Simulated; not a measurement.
# BeS (honeycomb bilayer): band edges against the vacuum level

Wanted: ionisation potential and electron affinity of BeS (honeycomb bilayer) from density functionals and G0W0.

Calculated with an electronic-structure code; density functionals and G0W0, plane waves, PAW, Coulomb interaction cut off across the vacuum.

Report form: the programs' logs are mostly left out.

**1. Starting point**

The cell holds 4 atoms: 2 Be and 2 S. Its edges and angles: a = 3.428 Å, b = 3.428 Å, c = 29.600 Å, α = 90.0°, β = 90.0°, γ = 120.0°. Regions: layer 1 (BeS-hc), 2 atoms (1 Be and 1 S); layer 2 (BeS-hc), 2 atoms (1 Be and 1 S). Vacuum lies along c.

As a file:

```cif
data_structure
_symmetry_space_group_name_H-M 'P 1'
_symmetry_Int_Tables_number 1
_cell_length_a 3.4280
_cell_length_b 3.4280
_cell_length_c 29.6000
_cell_angle_alpha 90.000
_cell_angle_beta 90.000
_cell_angle_gamma 120.000
_cell_volume 301.23
loop_
_atom_site_label
_atom_site_type_symbol
_atom_site_fract_x
_atom_site_fract_y
_atom_site_fract_z
_atom_site_occupancy
Be1 Be 0.33333 0.66667 0.44986 1
S2 S 0.66667 0.33333 0.44606 1
Be3 Be 0.66667 0.33333 0.54627 1
S4 S 0.00000 0.00000 0.55394 1
```

The structure was relaxed with PBEsol-D3(BJ). The runs that relaxed it are not among those shown. The default PAW set here is soft_2. Its files were made with PBE. The Coulomb interaction is cut off across the vacuum.

**2. PBEsol, 6×6×1 mesh**

Levels along a band path, at the cheap level, show where the edges lie and whether the meshes to come will hold them.

This step: DFT, PBEsol, plane waves, PAW.

input.yaml reads:

```yaml
crystal:
  lattice:
    - [3.4279533215, 0.0, 0.0]
    - [-1.7139766608, 2.9686946594, 0.0]
    - [0.0, 0.0, 29.6]
  atoms:
    - { symbol: Be, position: [0.3333333333, 0.6666666667, 0.4498590518] }
    - { symbol: S, position: [0.6666666667, 0.3333333333, 0.4460647777] }
    - { symbol: Be, position: [0.6666666667, 0.3333333333, 0.5462707596] }
    - { symbol: S, position: [0.0, 0.0, 0.5539352223] }
  periodic: [true, true, false]
kpoints:
  mp_grid: { grid: [6, 6, 1] }
  band_path:
    path:
      - [0, 0, 0]
      - [0.5, 0, 0]
      - [0.3333333333333, 0.3333333333333, 0]
      - [0, 0, 0]
    npoints: 10
hamiltonian:
  xc: pbesol
scf:
  occupations: { method: fermi_dirac, width: 0.02 }
  n_extra_bands: 5
output:
  eigenvalues: true
  write_density: true
  write_potential: true
  elf: true
  volumetric_format: npy
```

The run is started by

```bash
> dft run input.yaml --threads 4 --pin off --max-ram 17510MiB --backend cpu --events-out ev --progress --plain --runs-dir out
```

Run time: 2.6 s. Hardware: 4 threads of Arm Neoverse V1, shared host; peak memory 0.45 GiB.

This step gave:

```
filled bands                    : 8
gap                             : 3.496 eV
valence top at                  : K
conduction bottom at            : M
least direct gap                : 3.625 eV
cell height                     : 29.60 Å
thickness between outer atoms   : 3.193 Å
ionisation potential (top face) : 6.969 eV
electron affinity (top face)    : 3.473 eV
```

The gap is indirect, with the least direct gap 0.13 eV higher.

Table of planar mean of the electrostatic potential energy by height above the sheet's middle:

```
height above the sheet's middle (Å)  planar mean of the electrostatic potential energy (eV)
                                 -8                                                  -0.509
                                 -7                                                  -0.509
                                 -6                                                  -0.509
                                 -5                                                  -0.511
                                 -4                                                  -0.547
                                 -3                                                   -1.32
                                 -2                                                   -13.4
                                 -1                                                   -11.3
                                  0                                                   -1.68
                                  1                                                   -11.7
                                  2                                                   -11.5
                                  3                                                  -0.217
                                  4                                                   0.478
                                  5                                                   0.508
                                  6                                                   0.509
                                  7                                                   0.509
                                  8                                                   0.509
```

**3. HSE06, 6×6×1 mesh**

HSE06 mixes in a quarter of exact exchange at short range. Exchange couples all pairs of k points, which makes a full band path dear, so levels are read on the mesh and at chosen points.

This step: DFT, HSE06, plane waves, PAW.

Edit input.yaml of step 2 so:

```diff
@@ -14,12 +14,8 @@
   band_path:
-    path:
-      - [0, 0, 0]
-      - [0.5, 0, 0]
-      - [0.3333333333333, 0.3333333333333, 0]
-      - [0, 0, 0]
-    npoints: 10
+    path: [[0.0, 0.0, 0.0], [0.5, 0.0, 0.0], [0.3333333333, 0.3333333333, 0.0]]
+    npoints: 1
 hamiltonian:
-  xc: pbesol
+  xc: hse06
 scf:
-  occupations: { method: fermi_dirac, width: 0.02 }
+  occupations: { method: fixed }
   n_extra_bands: 5
@@ -27,5 +23 @@
   eigenvalues: true
-  write_density: true
-  write_potential: true
-  elf: true
-  volumetric_format: npy
```

Elapsed: 33 s, on 4 threads; peak memory 1.3 GiB; 2.1 min of CPU time.

Numbers from this step:

```yaml
gap: 4.661 eV
valence_top_at: K
conduction_bottom_at: M
least_direct_gap: 4.841 eV
cell_height: 29.60 Å
thickness_between_outer_atoms: 3.193 Å
ionisation_potential_top_face: 7.688 eV
electron_affinity_top_face: 3.027 eV
exact_exchange_fraction: 0.25
```

The gap stands +1.16 eV against PBEsol.

**4. G0W0@PBEsol, 187 bands, 6×6×1 mesh**

G0W0 replaces the xc potential by the self-energy, built once from these orbitals. Only a window of levels is corrected, while the sums run over the empty bands that the input names.

This step: G0W0 on PBEsol, plane waves, PAW.

Edit input.yaml of step 3 so:

```diff
@@ -13,11 +13,11 @@
   mp_grid: { grid: [6, 6, 1] }
-  band_path:
-    path: [[0.0, 0.0, 0.0], [0.5, 0.0, 0.0], [0.3333333333, 0.3333333333, 0.0]]
-    npoints: 1
 hamiltonian:
-  xc: hse06
+  xc: pbesol
 scf:
   occupations: { method: fixed }
-  n_extra_bands: 5
-output:
-  eigenvalues: true
+gw:
+  n_empty_bands: 179
+  ecut_chi: 41
+  qp_bands: [v2, c2]
+  qp_kpoints: band_edges
+  screening: { model: contour_deformation }
```

Elapsed: 31 s, on 4 threads; peak memory 1.4 GiB.

Numbers from this step:

```
bands summed                                 : 187
plane waves in the screening matrix          : 169
G0W0 gap on the mesh                         : 5.520 eV
k of the valence top                         : 0.3333, 0.3333, 0
k of the conduction bottom                   : 0, -0.5, 0
starting gap on the mesh                     : 3.496 eV
least direct G0W0 gap on the computed points : 5.661 eV
```

The gap on the mesh goes from 3.50 eV to 5.52 eV, a correction of +2.02 eV. Between the two edge states, bare exchange in place of the xc potential would open the gap by 7.52 eV, and correlation takes back 5.50 eV.

**5. G0W0@PBEsol, 452 bands, 6×6×1 mesh**

Another rung: the empty bands reach about as high as the screening cutoff, so the two stay in balance.

Edit input.yaml of step 4 so:

```diff
@@ -17,5 +17,6 @@
   occupations: { method: fixed }
+  convergence: { dr2_threshold: 1.0e-10 }
 gw:
-  n_empty_bands: 179
-  ecut_chi: 41
+  n_empty_bands: 444
+  ecut_chi: 75.0
   qp_bands: [v2, c2]
```

It took 2.8 min on 4 threads; peak memory 4 GiB.

Numbers from this step:

| Quantity | Value |
| --- | --- |
| bands summed | 452 |
| plane waves in the screening matrix | 479 |
| G0W0 gap on the mesh | 5.607 eV |
| k of the valence top | 0.3333, 0.3333, 0 |
| k of the conduction bottom | 0, -0.5, 0 |
| starting gap on the mesh | 3.496 eV |
| least direct G0W0 gap on the computed points | 5.755 eV |

Against the run with 6×6×1 mesh, 179 empty bands, screening to 41 eV, the gap moves by +0.09 eV.

**6. Edges on one scale**

Energies in eV below the vacuum level of the top face. Times are wall times on 4 threads of Arm Neoverse V1, shared host, good to a factor of about two.

```
                 level   mesh  ionisation potential  electron affinity  difference     time
                PBEsol  6×6×1                  6.97               3.47        3.50    2.6 s
                 HSE06  6×6×1                  7.69               3.03        4.66     33 s
G0W0@PBEsol, 187 bands  6×6×1                  7.91               2.39        5.52     31 s
G0W0@PBEsol, 452 bands  6×6×1                  8.15               2.54        5.61  2.8 min
```

**7. Results**

```yaml
pbesol: IP 6.97 eV, EA 3.47 eV
hse06: IP 7.69 eV, EA 3.03 eV
g0w0_pbesol_452_bands_short_of_the_band_limit: IP 8.15 eV, EA 2.54 eV
estimated_g0w0_limit: IP 8.32 eV, EA 2.65 eV
known_limits: not at the basis limit; coarse mesh for a sheet
```

What this shows: From 187 to 452 bands the ionisation potential grows by +0.24 eV while the gap changes by +0.09 eV. A line in one over the bands estimates limits of 8.32 eV and 2.65 eV. Against PBEsol, G0W0 at that limit moves the valence edge by −1.35 eV and the conduction edge by +0.82 eV. The sheet has a dipole: the vacuum levels of its two faces differ (by 1.02 eV in one of the runs), so the bottom face's values shift. Absolute G0W0 levels, the valence edge above all, usually converge more slowly with bands than the gap, and all values hold for this one mesh. The mesh in the plane is coarse for a sheet; gap and any exciton binding can still move on denser ones.

[Paths, hosts, dates, memory and timing lines, banners, echoed tables and standing remarks are left out of the program output.]

[Logs are printed without paths, hosts, clocks, repeated set-up lines and the standing remarks that a program may print on its own settings, such as how far it seeks lower states.]

[Runs of the session that timed out or met a known fault of the program may be left out.]

[Cells called generated may have been cut or substituted from an entry of the Crystallography Open Database or the Materials Project.]

[Hosts, paths, dates, database ids (printed as entryN), source tags and the programs' standing remarks are cut or masked in the printed files.]
